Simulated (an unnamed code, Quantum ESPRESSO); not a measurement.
# STM maps of 1T-PtSeTe, 1 layer, part 3 of 5

Aim: filled- and empty-state images of 1T-PtSeTe, 1 layer in the Tersoff-Hamann picture.

Quantum ESPRESSO 7.5; plane-wave DFT, PBEsol, GBRV ultrasoft pseudopotentials; geometry and cross-check by the unnamed code with PAW datasets.

So far. Step 2 (Relaxation with the unnamed code): The relaxation lowers the energy by 177 meV an atom. Step 4 (Electrostatic potential): The vacuum slopes by 57 meV/Å, alike on both sides: the field of the images of an uncorrected polar slab, so these levels are no clean work functions.

## 6. Image for the window -1 to 0 eV

Level of this step: Tersoff-Hamann image from the integrated local DOS; plane-wave DFT, PBEsol, GBRV ultrasoft pseudopotentials (Quantum ESPRESSO).

plot_num = 10 sums |ψ|² between emin and emax. In the Tersoff-Hamann picture the current is taken as proportional to this sum, best at low bias; filled states show at negative sample bias.

ildos0.in

```
&inputpp
  prefix = 'nscf'
  outdir = './out'
  filplot = 'ildos0.dat'
  plot_num = 10
  emin = -1.4624
  emax = -0.4624
/
```

Command:

```
> OMP_NUM_THREADS=1 mpirun -n 4 pp.x -in ildos0.in > ildos0.out
```

The program printed:

```text
[banner, memory and clock lines left out]
Program POST-PROC v.7.5 starts

          URL

     ./out/nscf.save/

     IMPORTANT: XC functional enforced from input :
     Exchange-correlation= PBESOL
                           (   1   4  10   8   0   0   0)
     Any further DFT definition will be discarded
     Please, verify this is what you really want

     negative rho (up, down):  1.697E-01 0.000E+00

     Calling punch_plot, plot_num =  10
     Writing data to file  ildos0.dat
     Message from routine chdens:
     namelist plot not found or invalid, exiting
```

Read from the output:

```
corrugation, -1 to 0 eV, current set at 2.5 Å                                   : 0.8892 Å
corrugation, -1 to 0 eV, current set at 3.5 Å                                   : 0.3423 Å
decay constant κ of the states from -1 to 0 eV (the density falls as exp(−2κz)) : 1.209 Å⁻¹
```

Window -1 to 0 eV. Planar mean of the window's density against height over the top atom:

```csv
height over the top atom (Å),planar mean of the window's density (e/Å³)
1.50,0.00568
1.70,0.00356
1.90,0.00221
2.10,0.00136
2.30,8.4e-4
2.50,5.2e-4
2.70,3.2e-4
2.90,2.0e-4
3.10,1.2e-4
3.30,7.6e-5
3.50,4.7e-5
3.70,2.9e-5
3.90,1.8e-5
4.10,1.1e-5
4.30,6.7e-6
4.50,4.1e-6
4.70,2.5e-6
4.90,1.6e-6
```

Density over a1 and a2. Window -1 to 0 eV about the Fermi level; constant height, 2.5 Å over the top atom.

Ten even steps from '_' (0.23 × 1e-3 e/Å³) to '@' (1.23 × 1e-3 e/Å³), each cell a mean:
```
____________......::::------================----::::::......____________
________......::::----====++++++++++++++++====----::::......____________
______....::::----====++++**************++++====--::::......____________
__......::----==++++****######%%######****++====--::::....______________
....::::--====++****##%%%%%%%%%%%%%%####**++====--::::....______________
..::::--==++++**##%%%%@@@@@@@@@@%%%%####**++==----::::....__________....
::::--==++++**##%%%%@@@@@@@@@@@@%%%%##**++++==--::::......________......
::--====++**##%%%%@@@@@@@@@@@@@@%%##****++==--::::......________......::
----==++**####%%%%@@@@@@@@@@%%%%##**++++==----::........______......::::
--==++++**####%%%%%%%%%%%%%%####**++====--::::........______........::::
--==++++****######%%%%######**++++==----::::......__________......::::--
--====++++****************++++==----::::::......____________......::::--
----====++++++++++++++++====------::::......________________......::::::
--------==============------::::::........__________________........::::
::::::--------------::::::::..........______________________........::::
..::::::::::::::::::::............__________________________............
............................__________________________________..........
________________________________________________________________________
____________________________............................________________
________________________..................................______________
____________________........::::::::::::::::::::::........______________
________________......::::::::----------------::::::......______________
```
Columns: a1 from 0 to 0.972; rows upwards: a2 from 0 to 0.972.

Tip height over the top atom over a1 and a2. Window -1 to 0 eV about the Fermi level; constant current, set by the mean density at 2.5 Å.

Values in Å, 12 rows by 16 columns, each cell a mean:
```
2.01 2.14 2.28 2.40 2.50 2.57 2.61 2.63 2.62 2.59 2.54 2.46 2.35 2.22 2.08 1.98
2.19 2.33 2.45 2.55 2.63 2.68 2.71 2.71 2.69 2.65 2.58 2.48 2.36 2.22 2.10 2.08
2.36 2.48 2.58 2.67 2.73 2.76 2.77 2.76 2.72 2.66 2.58 2.47 2.34 2.22 2.17 2.23
2.48 2.58 2.67 2.73 2.78 2.79 2.79 2.76 2.71 2.63 2.54 2.42 2.30 2.22 2.25 2.35
2.55 2.64 2.71 2.76 2.78 2.79 2.77 2.72 2.66 2.57 2.46 2.35 2.26 2.24 2.32 2.44
2.58 2.66 2.71 2.74 2.75 2.74 2.71 2.65 2.57 2.47 2.36 2.26 2.22 2.27 2.37 2.48
2.57 2.63 2.67 2.68 2.68 2.65 2.61 2.54 2.45 2.34 2.25 2.19 2.20 2.29 2.39 2.49
2.51 2.56 2.58 2.58 2.56 2.52 2.47 2.39 2.30 2.22 2.16 2.15 2.20 2.28 2.37 2.45
2.41 2.44 2.45 2.44 2.41 2.37 2.31 2.26 2.21 2.18 2.16 2.17 2.21 2.26 2.32 2.37
2.27 2.28 2.27 2.27 2.25 2.24 2.24 2.24 2.25 2.25 2.25 2.24 2.23 2.23 2.24 2.25
2.09 2.09 2.11 2.15 2.21 2.27 2.32 2.36 2.38 2.38 2.37 2.33 2.28 2.22 2.16 2.11
1.95 2.01 2.11 2.23 2.33 2.41 2.47 2.51 2.52 2.50 2.47 2.41 2.32 2.21 2.10 1.99
```
Columns: a1 from 0 to 0.972; rows upwards: a2 from 0 to 0.972.

Density over a1 and a2. Window -1 to 0 eV about the Fermi level; constant height, 3.5 Å over the top atom.

Values in units of 1e-5 e/Å³, 12 rows by 16 columns, each cell a mean:
```
3.4 3.5 3.9 4.3 4.7 5.2 5.4 5.6 5.5 5.2 5.0 4.6 4.1 3.6 3.5 3.3
3.7 4.0 4.5 5.1 5.6 6.1 6.4 6.5 6.1 5.7 5.2 4.7 4.1 3.7 3.5 3.4
4.1 4.7 5.3 5.9 6.5 6.9 7.0 6.9 6.4 5.8 5.2 4.6 4.0 3.7 3.7 3.8
4.6 5.3 5.9 6.6 7.1 7.3 7.2 6.9 6.3 5.6 4.9 4.4 4.0 3.9 3.9 4.2
5.0 5.6 6.4 6.9 7.2 7.2 7.0 6.6 5.8 5.1 4.6 4.2 3.9 3.9 4.1 4.5
5.2 5.9 6.4 6.7 6.9 6.6 6.4 5.9 5.2 4.6 4.2 3.9 3.8 3.9 4.2 4.7
5.1 5.5 5.9 6.1 6.0 5.8 5.3 5.0 4.6 4.2 3.9 3.8 3.8 4.0 4.4 4.7
4.9 5.1 5.2 5.3 5.1 4.9 4.6 4.3 4.0 3.9 3.8 3.7 3.9 3.9 4.2 4.5
4.4 4.5 4.5 4.5 4.4 4.2 4.1 3.9 3.8 3.7 3.8 3.7 3.8 3.9 4.1 4.2
3.8 3.8 3.8 3.7 3.9 3.9 3.9 3.9 3.8 3.9 3.9 3.8 3.8 3.9 3.9 3.8
3.5 3.4 3.5 3.7 3.8 3.9 4.1 4.2 4.3 4.3 4.2 4.1 3.9 3.8 3.7 3.5
3.3 3.3 3.5 3.7 4.2 4.4 4.7 4.8 4.9 4.7 4.6 4.4 4.0 3.7 3.4 3.3
```
Columns: a1 from 0 to 0.972; rows upwards: a2 from 0 to 0.972.

Tip height over the top atom over a1 and a2. Window -1 to 0 eV about the Fermi level; constant current, set by the mean density at 3.5 Å.

Values in Å, 12 rows by 16 columns, each cell a mean:
```
3.35 3.39 3.42 3.47 3.50 3.54 3.56 3.57 3.57 3.54 3.52 3.49 3.45 3.41 3.37 3.35
3.40 3.44 3.49 3.53 3.56 3.60 3.61 3.61 3.60 3.57 3.54 3.50 3.44 3.41 3.38 3.37
3.45 3.50 3.54 3.58 3.62 3.64 3.65 3.64 3.61 3.58 3.54 3.49 3.44 3.41 3.39 3.41
3.49 3.54 3.58 3.62 3.64 3.66 3.66 3.64 3.61 3.56 3.52 3.48 3.43 3.40 3.41 3.45
3.53 3.57 3.61 3.64 3.65 3.65 3.65 3.62 3.58 3.54 3.50 3.46 3.42 3.41 3.45 3.49
3.55 3.58 3.61 3.63 3.63 3.63 3.61 3.58 3.54 3.50 3.46 3.42 3.42 3.43 3.46 3.50
3.54 3.56 3.58 3.59 3.59 3.58 3.55 3.53 3.49 3.46 3.41 3.40 3.40 3.43 3.47 3.51
3.52 3.53 3.54 3.55 3.53 3.52 3.50 3.47 3.43 3.41 3.40 3.39 3.41 3.42 3.46 3.49
3.47 3.48 3.48 3.48 3.47 3.46 3.45 3.43 3.40 3.41 3.40 3.40 3.41 3.42 3.44 3.46
3.42 3.42 3.42 3.42 3.41 3.41 3.41 3.42 3.41 3.42 3.41 3.42 3.41 3.41 3.41 3.42
3.37 3.37 3.38 3.39 3.40 3.42 3.45 3.45 3.46 3.47 3.46 3.45 3.42 3.40 3.39 3.38
3.34 3.36 3.38 3.41 3.44 3.47 3.50 3.51 3.52 3.51 3.49 3.47 3.44 3.41 3.37 3.36
```
Columns: a1 from 0 to 0.972; rows upwards: a2 from 0 to 0.972.

Density of the states in the window in the ca plane at fractional y = 0.000, with atoms of Pt within 0.2 Å of it.

Ten even steps from '0' (-0.03 Å⁻³) to '9' (0.10 Å⁻³), each cell a mean:
```
22222222222222222222475642222222222222222222
22222222222222222222345432222222222222222222
22222222222222222333332333322222222222222222
22222222222222223334322234332222222222222222
22222222222222223344322234433222222222222222
22222222222222222333332333332222222222222222
22222222222222222233333333222222222222222222
22222222222222222222357532222222222222222222
22222222222222222222490642222222222222222222
```
Columns run along c (18.3 Å), rows up along a (3.9 Å). Atoms in or near the plane, at fractional coordinates: Pt at (0.51, 0.00).

Shared out to the nearest atoms, the density of the states in the window (by size) has 47 % on Se; its largest share on one atom is 47 % (Se3), and it takes 3 of the 3 atoms to pass 80 %.

## 7. States from 0 to 1 eV

ildos1.in

```
&inputpp
  prefix = 'nscf'
  outdir = './out'
  filplot = 'ildos1.dat'
  plot_num = 10
  emin = -0.4624
  emax = 0.5376
/
```

Command:

```
> OMP_NUM_THREADS=1 mpirun -n 4 pp.x -in ildos1.in > ildos1.out
```

Read from the output:

```
corrugation, 0 to 1 eV, current set at 2.5 Å                                   : 0.5273 Å
corrugation, 0 to 1 eV, current set at 3.5 Å                                   : 0.3408 Å
decay constant κ of the states from 0 to 1 eV (the density falls as exp(−2κz)) : 1.138 Å⁻¹
```

Window 0 to 1 eV. Table of planar mean of the window's density by height over the top atom:

| height over the top atom (Å) | planar mean of the window's density (e/Å³) |
| --- | --- |
| 1.50 | 0.00379 |
| 1.70 | 0.00251 |
| 1.90 | 0.00164 |
| 2.10 | 0.00106 |
| 2.30 | 6.8e-4 |
| 2.50 | 4.4e-4 |
| 2.70 | 2.8e-4 |
| 2.90 | 1.8e-4 |
| 3.10 | 1.1e-4 |
| 3.30 | 7.2e-5 |
| 3.50 | 4.5e-5 |
| 3.70 | 2.9e-5 |
| 3.90 | 1.8e-5 |
| 4.10 | 1.1e-5 |
| 4.30 | 7.2e-6 |
| 4.50 | 4.6e-6 |
| 4.70 | 2.9e-6 |
| 4.90 | 1.9e-6 |

Density over a1 and a2. Window 0 to 1 eV about the Fermi level; constant height, 2.5 Å over the top atom.

Ten even steps from '_' (2.62 × 1e-4 e/Å³) to '@' (7.89 × 1e-4 e/Å³), each cell a mean:
```
__________......::::----========++++++++======----::::::....____________
________....::::----====++++++********++++++====----::::......__________
____......::----====++++****########******++++==----::::....____________
......::::--====++****####%%%%%%%%######**++++==----::::......__________
..::::----==++++**####%%%%%%%%%%%%%%####****++==----::::......______....
::::--====++****##%%%%@@@@@@@@@@@@%%####**++++==--::::::................
::--====++**####%%@@@@@@@@@@@@@@@@%%##****++====--::::................::
--====++****##%%%%@@@@@@@@@@@@@@%%####**++====--::::::..............::::
--==++****##%%%%@@@@@@@@@@@@%%%%####**++====----::::..............::::--
====++****##%%%%%%%%@@@@%%%%####****++====----::::..............::::----
====++****####%%%%%%%%%%####****++++====--::::::..............::::::----
====++++******######********++++====----::::::................::::::----
======++++++++****++++++++======----::::::....................::::::----
----======================------::::::........................::::::----
--------------------------::::::::..............................::::::::
::::::::::::::::::::::::::::........................................::::
........................................................................
........................................................................
__________________..................::::::::::::..................______
__________________..........::::::::::::::::::::::::..........__________
________________........::::::----------------::::::::........__________
______________......::::::--------========--------::::::......__________
```
Columns: a1 from 0 to 0.972; rows upwards: a2 from 0 to 0.972.

Tip height over the top atom over a1 and a2. Window 0 to 1 eV about the Fermi level; constant current, set by the mean density at 2.5 Å.

Ten even steps from '0' (2.20 Å) to '9' (2.73 Å), each cell a mean:
```
000122334555666777777666554432211000
011223445666777788777766654433211000
122344556777888888888776654433211111
233455667788899998888776654432211112
344566778889999999888776654432222222
445667888999999999988776654332222233
556678889999999999888766554332222334
566788899999999998887765544333333345
667788999999999988877665443333333455
677888999999999888776554433333334455
677888889999888877665544333333344556
677788888888877766554443333333344556
667777777777776665544333222233344555
566667777666665554433332222233344455
555666666555554443333222222233334445
444555554444443333332222222333333444
333434333333333333333233333333333333
222222222222333333333333333333332222
111111222222333333344443333333222222
100011112223334444444444443332222111
000001122233445555555555444332221100
000011223344555666666665544432211000
```
Columns: a1 from 0 to 0.972; rows upwards: a2 from 0 to 0.972.

Density over a1 and a2. Window 0 to 1 eV about the Fermi level; constant height, 3.5 Å over the top atom.

Ten even steps from '0' (3.43 × 1e-5 e/Å³) to '9' (6.54 × 1e-5 e/Å³), each cell a mean:
```
000011123235444455553444423320110100
100111234335446565564354332221100100
111222345556666786676554442121110000
112224345566677786576563342220111111
033344565687887887765664443310210120
332345567888998889766554323222110232
345457668988888897676555431121111212
344466688898898886674343331221023224
545666787897987876564452232012113224
454587788988887785553432322112123234
564566668886676555543322211211222334
445567666677656445333311212212123334
444356566556445344223212200211233234
445445455445444223211112102111112214
342344344234333232112202211221223224
333323233232122222121012101211213212
133222222221231121222211212112113122
011111100221012122112112212122111220
210111121021021122213312221121120121
100010020021223323234222232221101100
000000021221133134333431331122210000
000011100223335445544453332210110100
```
Columns: a1 from 0 to 0.972; rows upwards: a2 from 0 to 0.972.

Tip height over the top atom over a1 and a2. Window 0 to 1 eV about the Fermi level; constant current, set by the mean density at 3.5 Å.

Values in Å, 12 rows by 16 columns, each cell a mean:
```
3.39 3.42 3.43 3.49 3.49 3.53 3.55 3.54 3.56 3.52 3.52 3.49 3.47 3.43 3.41 3.39
3.41 3.44 3.49 3.53 3.54 3.58 3.59 3.60 3.58 3.55 3.53 3.50 3.46 3.42 3.40 3.41
3.47 3.50 3.53 3.58 3.59 3.60 3.62 3.61 3.59 3.57 3.53 3.49 3.47 3.43 3.42 3.43
3.51 3.53 3.57 3.60 3.61 3.62 3.62 3.60 3.59 3.55 3.52 3.48 3.45 3.44 3.44 3.46
3.53 3.56 3.59 3.63 3.61 3.62 3.62 3.61 3.56 3.53 3.50 3.47 3.45 3.43 3.48 3.49
3.55 3.55 3.59 3.60 3.60 3.60 3.59 3.55 3.54 3.49 3.48 3.45 3.45 3.45 3.47 3.51
3.53 3.55 3.57 3.58 3.56 3.56 3.55 3.53 3.48 3.48 3.45 3.44 3.44 3.46 3.48 3.51
3.52 3.52 3.53 3.55 3.52 3.52 3.51 3.49 3.45 3.44 3.45 3.44 3.45 3.45 3.47 3.49
3.49 3.48 3.49 3.50 3.48 3.46 3.47 3.45 3.44 3.44 3.45 3.44 3.44 3.45 3.47 3.46
3.44 3.43 3.44 3.44 3.45 3.44 3.43 3.45 3.44 3.44 3.44 3.44 3.44 3.43 3.45 3.44
3.40 3.41 3.40 3.41 3.45 3.45 3.47 3.48 3.46 3.48 3.47 3.47 3.46 3.44 3.43 3.40
3.39 3.39 3.41 3.42 3.47 3.48 3.51 3.52 3.52 3.52 3.50 3.48 3.45 3.43 3.40 3.40
```
Columns: a1 from 0 to 0.972; rows upwards: a2 from 0 to 0.972.

## 8. Image for the window -0.3 to 0 eV

ildos2.in

```
&inputpp
  prefix = 'nscf'
  outdir = './out'
  filplot = 'ildos2.dat'
  plot_num = 10
  emin = -0.7624
  emax = -0.4624
/
```

Command:

```
> OMP_NUM_THREADS=1 mpirun -n 4 pp.x -in ildos2.in > ildos2.out
```

Window -0.3 to 0 eV. The planar mean of the window's density stays at 0 e/Å³ for height over the top atom from 1.5 to 4.9 Å.

The density is 0 e/Å³ all over the map of a1 and a2.

## 9. States from 0 to 2.2 eV

ildos3.in

```
&inputpp
  prefix = 'nscf'
  outdir = './out'
  filplot = 'ildos3.dat'
  plot_num = 10
  emin = -0.4624
  emax = 1.7376
/
```

Command:

```
> OMP_NUM_THREADS=1 mpirun -n 4 pp.x -in ildos3.in > ildos3.out
```

Numbers from this step:

```
corrugation, 0 to 2.2 eV, current set at 2.5 Å                                   : 0.5524 Å
corrugation, 0 to 2.2 eV, current set at 3.5 Å                                   : 0.4046 Å
decay constant κ of the states from 0 to 2.2 eV (the density falls as exp(−2κz)) : 1.156 Å⁻¹
```

Window 0 to 2.2 eV. Planar mean of the window's density against height over the top atom:

```
height over the top atom (Å)  planar mean of the window's density (e/Å³)
                        1.50                                     0.00912
                        1.70                                     0.00583
                        1.90                                     0.00369
                        2.10                                     0.00233
                        2.30                                     0.00146
                        2.50                                      9.2e-4
                        2.70                                      5.8e-4
                        2.90                                      3.6e-4
                        3.10                                      2.3e-4
                        3.30                                      1.4e-4
                        3.50                                      9.1e-5
                        3.70                                      5.8e-5
                        3.90                                      3.6e-5
                        4.10                                      2.3e-5
                        4.30                                      1.4e-5
                        4.50                                      9.2e-6
                        4.70                                      5.9e-6
                        4.90                                      3.9e-6
```

Tip height over the top atom over a1 and a2. Window 0 to 2.2 eV about the Fermi level; constant current, set by the mean density at 2.5 Å.

Ten even steps from '0' (2.19 Å) to '9' (2.74 Å), each cell a mean:
```
000122334556666777777666554433211000
011233455667777788877776655433211000
122344566778888888888776655433211111
233455677888899999888776655433211112
344566778889999999888776654433222222
455677888999999999988776654432222233
556778889999999999888776554332222334
567788899999999999887765543322223345
667788999999999988877665433322233455
677888999999999888776554332222233455
677888889998888877665543322222234456
677788888888887766554332221122334456
667777777777776655443322111122334455
566677777776665544332211111122334455
555666666655544433222111111122233445
445555555544433332221111111222233344
334444434333332222222111122222223333
223333232222222222222222222222222222
122121222222223333333333333322222222
100011112222333344444444433322222111
000001122233444555555555444332211100
000011223344555666666665554433211000
```
Columns: a1 from 0 to 0.972; rows upwards: a2 from 0 to 0.972.

[end of part 3 of 5]

[Logs are printed without paths, hosts, clocks, repeated set-up lines and the standing remarks that a program may print on its own settings, such as how far it seeks lower states.]

[Hosts, paths, dates, database ids (printed as entryN), source tags and the programs' standing remarks are cut or masked in the printed files.]

[Maps of the electrostatic potential energy from the unnamed code leave out the sawtooth potential of an applied field or a dipole correction, so their vacuum need not be flat; planar profiles and work functions include it.]
